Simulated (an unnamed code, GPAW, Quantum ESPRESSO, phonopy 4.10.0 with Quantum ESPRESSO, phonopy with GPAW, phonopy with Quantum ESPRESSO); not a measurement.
## SnH2 (Fm-3m): converging finite-displacement phonons

Wanted: convergence of finite-displacement phonons of SnH2 (Fm-3m).

Calculated with Quantum ESPRESSO 7.5; DFT LDA, scalar-relativistic, plane waves, JTH PAW pseudopotentials (first level).

The structure was built from a prototype and need not be the compound's stable phase.

### Step 1. The structure

Symmetry: Fm-3m, No. 225, cubic system. The conventional cell has a = 5.428 Å, b = 5.428 Å, c = 5.428 Å, α = 90.00°, β = 90.00°, γ = 90.00°. Nearest to Sn lie 8 H at 2.35 Å. Nearest to H lie 4 Sn at 2.35 Å. Farther neighbours are not listed.

### Step 2. A probe with smearing

A cheap run with smearing and empty bands tells whether the crystal has a gap, which sets the smearing width and the k meshes later on.

This step: DFT PBEsol, scalar-relativistic, plane waves, PAW; PAW set soft_1 (unnamed code).

File input.yaml:

```yaml
crystal:
  lattice:
    - [-2.71390422, 0.0, 2.71390422]
    - [0.0, 2.71390422, 2.71390422]
    - [-2.71390422, 2.71390422, 0.0]
  atoms:
    - { symbol: Sn, position: [0.0, 0.0, 0.0] }
    - { symbol: H, position: [0.75, 0.75, 0.75] }
    - { symbol: H, position: [0.25, 0.25, 0.25] }
kpoints:
  mp_grid: { grid: [6, 6, 6] }
hamiltonian:
  xc: pbesol
  pseudopotentials: { kind: paw, paw: { folder: soft_1 }, xc_functional: pbe }
scf:
  occupations: { method: gaussian, width: 0.1 }
output:
  forces: true
  stress: true
  eigenvalues: true
```

On the command line:

```bash
> dft run input.yaml --threads 4 --pin off --max-ram 9216MiB --backend cpu --events-out ev --progress --plain --runs-dir out
```

Numbers of over 12 decimals in the logs are rounded to 6 here.

Log:

```text
Engine: dft, aarch64-unknown-linux-gnu
Pseudopotentials: kind: paw
Pseudopotential: Sn, paw, valence charge 14, recommended cutoff 420 eV (normal), soft_1/Sn.paw
Pseudopotential: H, paw, valence charge 1, recommended cutoff 420 eV (normal), soft_1/H.paw
Functional definition: PBEsol
  exchange = pbesol_x
  correlation = pbesol_c
Crystal: 3 atoms, lattice volume = 39.977 Å³
Basis set: ecut = 420 eV, 749 PW (Γ), exchange–correlation on 54×54×54 points (8 copies of the dense FFT grid, shifted against one another)
Bands: 12, of which v1, the nominal top of the filled ones, is band 8 counted from 1 (7 counted from 0)
Symmetry: 48 space group operations
Space group: Fm-3m (ITA 225), of the structure as read, at distance tolerance 3.4e-5 Å
k-points: 16 of 216
Non-local potential: Sn, projectors of the file, l = 0: 2, l = 1: 2, l = 2: 2, l = 3: 1
Non-local potential: H, projectors of the file, l = 0: 2, l = 1: 1
[...]
E_core_change = 0.284840  (= ΣΔE_core)
  E_smearing   = -0.005958  (= −TS)
  E_closure    = -0.000000  (closes the sum)
  Σ components = -5979.731762   (vs F -5979.731762, Δ=0.00e0)
--- Forces (eV/Å), atoms counted from 1 ---
  atom   1  Sn     0.00000000     0.00000000    -0.00000000
  atom   2  H     -0.00000000     0.00000000    -0.00000000
  atom   3  H      0.00000000     0.00000000    -0.00000000
  max |Σ_I F_I| component: 2.31e-18 eV/Å
--- Stress (GPa, compression-positive) ---
       -4.310380       0.000000       0.000000
        0.000000      -4.310380      -0.000000
        0.000000       0.000000      -4.310380
  P = ⅓ Tr σ = -4.3104 GPa (-43.104 kbar)
--- Band table (eV; the first three rows and the last of 16) ---
  k-point 0: bands = [... 4 lower, -14.3685, -3.7998, 6.5743, 11.5146, 11.5146, 11.5146, 11.9315, 15.0911]
  k-point 1: bands = [... 4 lower, -14.3668, -3.3864, 5.8698, 8.6917, 11.0029, 11.0029, 12.5261, 15.7959]
  k-point 2: bands = [... 4 lower, -14.3525, -2.1729, 3.1762, 7.7969, 10.3384, 10.3384, 11.6905, 15.2555]
  k-point 15: bands = [... 4 lower, -14.3362, 1.2379, 1.5312, 3.1891, 6.7225, 10.3421, 13.5352, 14.3332]
[key lines of the parts left out:]
SCF converged after 6 iterations
Free energy (F): -5979.731762 eV
Fermi energy:    7.354201 eV
```

Run time: 0.54 s. Hardware: 4 threads of Arm Neoverse N1, shared host; peak memory 0.27 GiB.

Worked out from the results:

```yaml
pressure: -4.310 GPa
volume_per_atom: 13.33 Å³
gap_on_the_k_mesh: 0 eV
```

No gap opens on this mesh, so smearing is kept; the start stands at -4.3 GPa.

### Step 3. The level's own cell, Quantum ESPRESSO LDA

A level has its own equilibrium cell, which is sought here; levels that aren't relaxed below take the first one's cell. Plane waves with JTH PAW potentials: the basis doesn't move with the atoms and converges with the cutoff.

This step: DFT LDA, scalar-relativistic, plane waves, JTH PAW pseudopotentials (Quantum ESPRESSO 7.5).

File relax.py:

```python
import os
import numpy as np
from ase.io import read, write
from ase.calculators.espresso import Espresso, EspressoProfile
from ase.constraints import FixSymmetry
from ase.optimize import BFGS
from ase.filters import FrechetCellFilter

def calculator(label):
    return Espresso(profile=EspressoProfile(command='mpirun -n 4 pw.x -nk 4', pseudo_dir=os.path.abspath('pseudo')), directory=label,
                    pseudopotentials={'Sn': 'Sn.upf', 'H': 'H.upf'}, kpts=(14, 14, 14),
                    input_data=dict(ecutwfc=54.0, ecutrho=270.0, occupations='smearing', smearing='fd', degauss=0.00735, conv_thr=1e-10,
                                    mixing_beta=0.7, electron_maxstep=200, tprnfor=True, tstress=True, disk_io='none'))

atoms = read('POSCAR')
atoms.set_constraint(FixSymmetry(atoms, symprec=1e-3))
atoms.calc = calculator('relax')
opt = BFGS(FrechetCellFilter(atoms), trajectory='relax.traj')
if not opt.run(fmax=0.002, steps=80):
    raise RuntimeError('relaxation not converged')
print('cell', atoms.cell.cellpar().round(4), 'volume per atom', round(atoms.get_volume() / len(atoms), 4))
```

File POSCAR:

```
Sn H 
 1.0000000000000000
    -2.7139042199999999    0.0000000000000000    2.7139042199999999
     0.0000000000000000    2.7139042199999999    2.7139042199999999
    -2.7139042199999999    2.7139042199999999    0.0000000000000000
 Sn  H  
   1   2
Direct
 -0.0000000000000000  0.0000000000000000 -0.0000000000000000
  0.7500000000000000  0.7500000000000000  0.7500000000000000
  0.2500000000000000  0.2500000000000000  0.2500000000000000
```

On the command line:

```bash
> python relax.py
```

Log:

```text
[clock times left out]
Step          Energy          fmax
BFGS:    0    -5898.643584        0.422431
BFGS:    1    -5898.650524        0.404128
BFGS:    2    -5898.711873        0.063717
BFGS:    3    -5898.714891        0.010969
BFGS:    4    -5898.714721        0.000281
cell [ 3.6829  3.6829  3.6829 60.     60.     60.    ] volume per atom 11.7741
```

Relaxation path:

| step | energy less that of the first step (eV) | volume (Å³) |
| --- | --- | --- |
| 1 | 0.0000 | 39.98 |
| 2 | -0.0069 | 39.74 |
| 3 | -0.0683 | 34.78 |
| 4 | -0.0713 | 35.42 |
| 5 | -0.0711 | 35.32 |

| conventional cell, symmetrised | before | after | change |
| --- | --- | --- | --- |
| a (Å) | 5.428 | 5.208 | -4.0 % |
| b (Å) | 5.428 | 5.208 | -4.0 % |
| c (Å) | 5.428 | 5.208 | -4.0 % |
| volume (Å³/atom) | 13.33 | 11.77 | -11.6 % |

The relaxed structure:

```xyz
3
Lattice="-2.6042 0.0000 2.6042 0.0000 2.6042 2.6042 -2.6042 2.6042 0.0000" Properties=species:S:1:pos:R:3 pbc="T T T"
Sn    0.0000    0.0000    0.0000
H    -3.9063    3.9063    3.9063
H    -1.3021    1.3021    1.3021
```

Worked out from the results:

```yaml
volume_per_atom: 11.77 Å³
```

The cutoff is raised for this step, since the stress converges more slowly than the forces and a low one would shrink the cell.

### Step 4. Displaced cells, Quantum ESPRESSO LDA (own cell)

At the zone centre all cells move alike, so single atoms of the unit cell are moved, by 0.02 Å along the few directions that symmetry leaves unlike. A plane-wave run of another program serves as the yardstick of the series.

File forces.py:

```python
import os
import numpy as np
from ase.io import read, write
from ase.calculators.espresso import Espresso, EspressoProfile
from glob import glob

def calculator(label):
    return Espresso(profile=EspressoProfile(command='mpirun -n 4 pw.x -nk 4', pseudo_dir=os.path.abspath('pseudo')), directory=label,
                    pseudopotentials={'Sn': 'Sn.upf', 'H': 'H.upf'}, kpts=(14, 14, 14),
                    input_data=dict(ecutwfc=40.0, ecutrho=200.0, occupations='smearing', smearing='fd', degauss=0.00735, conv_thr=1e-10,
                                    mixing_beta=0.7, electron_maxstep=200, tprnfor=True, tstress=False, disk_io='none'))

forces = []
for name in sorted(glob('POSCAR-*')):
    atoms = read(name, format='vasp')
    atoms.calc = calculator(name.replace('POSCAR', 'disp'))
    forces.append(atoms.get_forces())
    print(name, 'energy', round(atoms.get_potential_energy(), 6), 'eV  largest force', round(float(abs(forces[-1]).max()), 5), 'eV/A', flush=True)
np.save('forces.npy', np.array(forces))
```

File POSCAR:

```
Sn H 
 1.0000000000000000
    -2.6041903999999989    0.0000000000000000    2.6041903999999985
     0.0000000000000000    2.6041903999999989    2.6041903999999989
    -2.6041903999999989    2.6041903999999985    0.0000000000000000
 Sn  H  
   1   2
Direct
 -0.0000000000000000  0.0000000000000000 -0.0000000000000000
  0.7500000000000002  0.7500000000000001  0.7499999999999999
  0.2500000000000001  0.2500000000000000  0.2500000000000000
```

File displace.py:

```python
import phonopy
from phonopy.interface.calculator import read_crystal_structure, write_supercells_with_displacements

cell, info = read_crystal_structure('POSCAR', interface_mode='vasp')
ph = phonopy.Phonopy(cell, supercell_matrix=[1, 1, 1], primitive_matrix='P')
ph.generate_displacements(distance=0.02)
write_supercells_with_displacements('vasp', ph.supercell, ph.supercells_with_displacements)
ph.save('phonopy_disp.yaml')
print(len(ph.supercells_with_displacements), 'displaced supercells of', len(ph.supercell), 'atoms')
```

On the command line:

```bash
> python displace.py
> python forces.py
```

Log:

```text
POSCAR-001 energy -5898.691762 eV  largest force 0.00619 eV/A
POSCAR-002 energy -5898.691497 eV  largest force 0.01559 eV/A
```

The largest force components lie between 0.0062 and 0.016 eV/Å. The forces are taken at 40 Ry, well under the cutoff of the relaxation, so they carry a larger basis error.

### Step 5. Force constants by phonopy, Quantum ESPRESSO LDA (own cell)

Forces over shifts give the constants, symmetry fills in the rest, and the drift of the forces is removed so that the acoustic modes vanish at Γ.

File phonons.py:

```python
import numpy as np
import phonopy

ph = phonopy.load('phonopy_disp.yaml', produce_fc=False, is_nac=False)
f = np.load('forces.npy')
ph.forces = f - f.mean(axis=1, keepdims=True)
ph.produce_force_constants()
ph.symmetrize_force_constants()
ph.run_qpoints([[0, 0, 0]])
print('THz', np.round(ph.qpoints.frequencies[0], 3))
ph.set_irreps([0, 0, 0], degeneracy_tolerance=0.05)
ph.show_irreps()
```

On the command line:

```bash
> python phonons.py
```

Log:

```text
THz [-7.34  -7.34  -7.34  -0.    -0.     0.    21.953 21.953 21.953]

-------------------------------
  Irreducible representations
-------------------------------
q-point: [0. 0. 0.]
Point group: m-3m
Point group at q-point: m-3m

Original rotation matrices:

     1         2         3         4         5         6
 --------  --------  --------  --------  --------  --------
  1  0  0  -1  0  0   1  1  1  -1 -1 -1   0  1  0   0 -1  0
  0  1  0   0 -1  0   0  0 -1   0  0  1   1  0  0  -1  0  0
  0  0  1   0  0 -1  -1  0  0   1  0  0  -1 -1 -1   1  1  1

     7         8         9        10        11        12
 --------  --------  --------  --------  --------  --------
  0  0 -1   0  0  1   0  0  1   0  0 -1  -1  0  0   1  0  0
  1  1  1  -1 -1 -1  -1 -1 -1   1  1  1   0 -1  0   0  1  0
  0 -1  0   0  1  0   1  0  0  -1  0  0   1  1  1  -1 -1 -1

    13        14        15        16        17        18
 --------  --------  --------  --------  --------  --------
 -1 -1 -1   1  1  1   0 -1  0   0  1  0   0  0  1   0  0 -1
  0  0  1   0  0 -1  -1  0  0   1  0  0   0  1  0   0 -1  0
  0  1  0   0 -1  0   0  0 -1   0  0  1  -1 -1 -1   1  1  1

    19        20        21        22        23        24
 --------  --------  --------  --------  --------  --------
 -1  0  0   1  0  0  -1 -1 -1   1  1  1   0 -1  0   0  1  0
  0  0 -1   0  0  1   1  0  0  -1  0  0   1  1  1  -1 -1 -1
  0 -1  0   0  1  0   0  0  1   0  0 -1  -1  0  0   1  0  0

    25        26        27        28        29        30
 --------  --------  --------  --------  --------  --------
  1  0  0  -1  0  0   1  1  1  -1 -1 -1   0  1  0   0 -1  0
 -1 -1 -1   1  1  1   0 -1  0   0  1  0   0  0  1   0  0 -1
  0  1  0   0 -1  0   0  0 -1   0  0  1   1  0  0  -1  0  0

    31        32        33        34        35        36
 --------  --------  --------  --------  --------  --------
  0  0 -1   0  0  1  -1 -1 -1   1  1  1   0 -1  0   0  1  0
[...]
37        38        39        40        41        42
 --------  --------  --------  --------  --------  --------
[...]
43        44        45        46        47        48
 --------  --------  --------  --------  --------  --------
[...]
Transformation matrix:

-0.500  0.000 -0.500
 0.000  0.500  0.500
 0.500  0.500  0.000

Rotation matrices after transformation matrix:

     E         i        C4        S4       C4^2       sgh
 --------  --------  --------  --------  --------  --------
[...]
C4        S4       C4^2       sgh       C2        sgd
 --------  --------  --------  --------  --------  --------
[...]
C4^2       sgh       C2        sgd       C3        S6
 --------  --------  --------  --------  --------  --------
[...]
C2        sgd       C3        S6        C4        S4
 --------  --------  --------  --------  --------  --------
[...]
C3        S6        C2        sgd       C3        S6
 --------  --------  --------  --------  --------  --------
[...]
C4        S4        C3        S6        C4        S4
 --------  --------  --------  --------  --------  --------
[...]
0  1  0   0 -1  0   0  0  1   0  0 -1   0  0  1   0  0 -1
  1  0  0  -1  0  0   1  0  0  -1  0  0   0 -1  0   0  1  0

    C3        S6        C2        sgd       C3        S6
 --------  --------  --------  --------  --------  --------
  0 -1  0   0  1  0  -1  0  0   1  0  0   0 -1  0   0  1  0
  0  0  1   0  0 -1   0  0  1   0  0 -1   0  0 -1   0  0  1
 -1  0  0   1  0  0   0  1  0   0 -1  0   1  0  0  -1  0  0

    C2        sgd       C3        S6        C4        S4
 --------  --------  --------  --------  --------  --------
 -1  0  0   1  0  0   0  1  0   0 -1  0   1  0  0  -1  0  0
  0  0 -1   0  0  1   0  0 -1   0  0  1   0  0 -1   0  0  1
  0 -1  0   0  1  0  -1  0  0   1  0  0   0  1  0   0 -1  0

Character table:

  1 (  -7.340): T1u
    ( 3,   0.0) ( 3, 180.0) ( 1,   0.0) ( 1, 180.0) ( 1, 180.0) ( 1,   0.0)
    ( 1,   0.0) ( 1, 180.0) ( 1, 180.0) ( 1,   0.0) ( 1, 180.0) ( 1,   0.0)
    ( 1, 180.0) ( 1,   0.0) ( 1, 180.0) ( 1,   0.0) ( 0,   0.0) ( 0,   0.0)
    ( 1, 180.0) ( 1,   0.0) ( 0,   0.0) ( 0,   0.0) ( 1,   0.0) ( 1, 180.0)
    ( 0,   0.0) ( 0,   0.0) ( 1, 180.0) ( 1,   0.0) ( 0,   0.0) ( 0,   0.0)
    ( 1,   0.0) ( 1, 180.0) ( 0,   0.0) ( 0,   0.0) ( 1,   0.0) ( 1, 180.0)
    ( 0,   0.0) ( 0,   0.0) ( 1, 180.0) ( 1,   0.0) ( 0,   0.0) ( 0,   0.0)
    ( 1, 180.0) ( 1,   0.0) ( 0,   0.0) ( 0,   0.0) ( 1,   0.0) ( 1, 180.0)

  4 (  -0.000): T1u
    ( 3,   0.0) ( 3, 180.0) ( 1,   0.0) ( 1, 180.0) ( 1, 180.0) ( 1,   0.0)
    ( 1,   0.0) ( 1, 180.0) ( 1, 180.0) ( 1,   0.0) ( 1, 180.0) ( 1,   0.0)
    ( 1, 180.0) ( 1,   0.0) ( 1, 180.0) ( 1,   0.0) ( 0,   0.0) ( 0,   0.0)
    ( 1, 180.0) ( 1,   0.0) ( 0,   0.0) ( 0,   0.0) ( 1,   0.0) ( 1, 180.0)
    ( 0,   0.0) ( 0,   0.0) ( 1, 180.0) ( 1,   0.0) ( 0,   0.0) ( 0,   0.0)
    ( 1,   0.0) ( 1, 180.0) ( 0,   0.0) ( 0,   0.0) ( 1,   0.0) ( 1, 180.0)
    ( 0,   0.0) ( 0,   0.0) ( 1, 180.0) ( 1,   0.0) ( 0,   0.0) ( 0,   0.0)
    ( 1, 180.0) ( 1,   0.0) ( 0,   0.0) ( 0,   0.0) ( 1,   0.0) ( 1, 180.0)

  7 (  21.953): T2g
    ( 3,   0.0) ( 3,   0.0) ( 1, 180.0) ( 1, 180.0) ( 1, 180.0) ( 1, 180.0)
    ( 1, 180.0) ( 1, 180.0) ( 1, 180.0) ( 1, 180.0) ( 1,   0.0) ( 1,   0.0)
    ( 1, 180.0) ( 1, 180.0) ( 1,   0.0) ( 1,   0.0) ( 0,   0.0) ( 0,   0.0)
    ( 1,   0.0) ( 1,   0.0) ( 0,   0.0) ( 0,   0.0) ( 1, 180.0) ( 1, 180.0)
    ( 0,   0.0) ( 0,   0.0) ( 1,   0.0) ( 1,   0.0) ( 0,   0.0) ( 0,   0.0)
    ( 1, 180.0) ( 1, 180.0) ( 0,   0.0) ( 0,   0.0) ( 1, 180.0) ( 1, 180.0)
    ( 0,   0.0) ( 0,   0.0) ( 1,   0.0) ( 1,   0.0) ( 0,   0.0) ( 0,   0.0)
    ( 1,   0.0) ( 1,   0.0) ( 0,   0.0) ( 0,   0.0) ( 1, 180.0) ( 1, 180.0)
```

Numbers from this step:

* highest optical zone-centre mode (no LO-TO term): 732.3 cm⁻¹
* lowest optical zone-centre mode: -244.8 cm⁻¹

No LO-TO term; unit eigenvectors of the mass-weighted matrix. Modes at Γ, with each element's share of the kinetic energy (negative means imaginary):

| mode | frequency (cm⁻¹) | symmetry | Sn % | H % |
| --- | --- | --- | --- | --- |
| 1 | -244.8 | T1u | 2 | 98 |
| 2 | -244.8 | T1u | 2 | 98 |
| 3 | -244.8 | T1u | 2 | 98 |
| 4 | 0.0 | T1u | 98 | 2 |
| 5 | 0.0 | T1u | 98 | 2 |
| 6 | 0.0 | T1u | 98 | 2 |
| 7 | 732.3 | T2g | 0 | 100 |
| 8 | 732.3 | T2g | 0 | 100 |
| 9 | 732.3 | T2g | 0 | 100 |

Displacements in mode 3 (-244.8 cm⁻¹), the largest set to 1:
```
Sn1  0.00 -0.02  0.00
H2   0.00  1.00  0.00
H3   0.00  1.00  0.00
```

Displacements in mode 9 (732.3 cm⁻¹), the largest set to 1:
```
Sn1  0.00  0.00  0.00
H2   0.15  1.00  0.00
H3  -0.15 -1.00  0.00
```

The lowest optical mode at Γ is imaginary, 245i cm⁻¹.

### Step 6. Forces on displaced atoms, grid spacing 0.13 Å

On a coarse grid the energy ripples as an atom moves between points, which second derivatives magnify. Atomic orbitals (dzp) on a grid make a smaller and less complete basis than plane waves.

This step: DFT LDA, scalar-relativistic, numerical atomic orbitals (dzp), GPAW PAW setups (GPAW 26.7.0).

File forces.py:

```python
import os
import numpy as np
from ase.io import read, write
from gpaw import GPAW, FermiDirac
from glob import glob
from ase.parallel import parprint, world

def calculator(label):
    return GPAW(mode='lcao', basis='dzp', h=0.13, xc='LDA', kpts={'size': (14, 14, 14), 'gamma': True},
                occupations=FermiDirac(0.1), convergence={'density': 1e-7}, maxiter=200, txt=label + '.txt')

forces = []
for name in sorted(glob('POSCAR-*')):
    atoms = read(name, format='vasp')
    atoms.calc = calculator(name.replace('POSCAR', 'disp'))
    forces.append(atoms.get_forces())
    parprint(name, 'energy', round(atoms.get_potential_energy(), 6), 'eV  largest force', round(float(abs(forces[-1]).max()), 5), 'eV/A', flush=True)
if world.rank == 0:
    np.save('forces.npy', np.array(forces))
```

POSCAR is that of step 4.

displace.py is that of step 4.

On the command line:

```bash
> python displace.py
> mpirun -n 4 gpaw python forces.py
```

Log:

```text
POSCAR-001 energy -9.859259 eV  largest force 0.01003 eV/A
```

The run was cut off at its time limit.

The time allotted to this level ran out, so this level gives no phonons.

### Step 7. Displaced cells, grid spacing 0.28 Å

forces.py, as its differences from that of step 6:

```diff
@@ -8,3 +8,3 @@
 def calculator(label):
-    return GPAW(mode='lcao', basis='dzp', h=0.13, xc='LDA', kpts={'size': (14, 14, 14), 'gamma': True},
+    return GPAW(mode='lcao', basis='dzp', h=0.28, xc='LDA', kpts={'size': (14, 14, 14), 'gamma': True},
                 occupations=FermiDirac(0.1), convergence={'density': 1e-7}, maxiter=200, txt=label + '.txt')
```

POSCAR is that of step 6.

displace.py is that of step 6.

Log:

```text
POSCAR-001 energy -9.134596 eV  largest force 0.02025 eV/A
POSCAR-002 energy -9.138742 eV  largest force 0.32812 eV/A
```

The largest force components lie between 0.020 and 0.33 eV/Å. The forces don't sum to zero: up to 0.34 eV/Å is left over, a ripple of the grid that the frequencies inherit.

(Part 1 of 2 ends here.)

[Host names and launcher messages were left out of these logs when they were recorded.]

[Logs are printed without paths, hosts, clocks, repeated set-up lines and the standing remarks that a program may print on its own settings, such as how far it seeks lower states.]

[Hosts, paths, dates, database ids (printed as entryN), source tags and the programs' standing remarks are cut or masked in the printed files.]
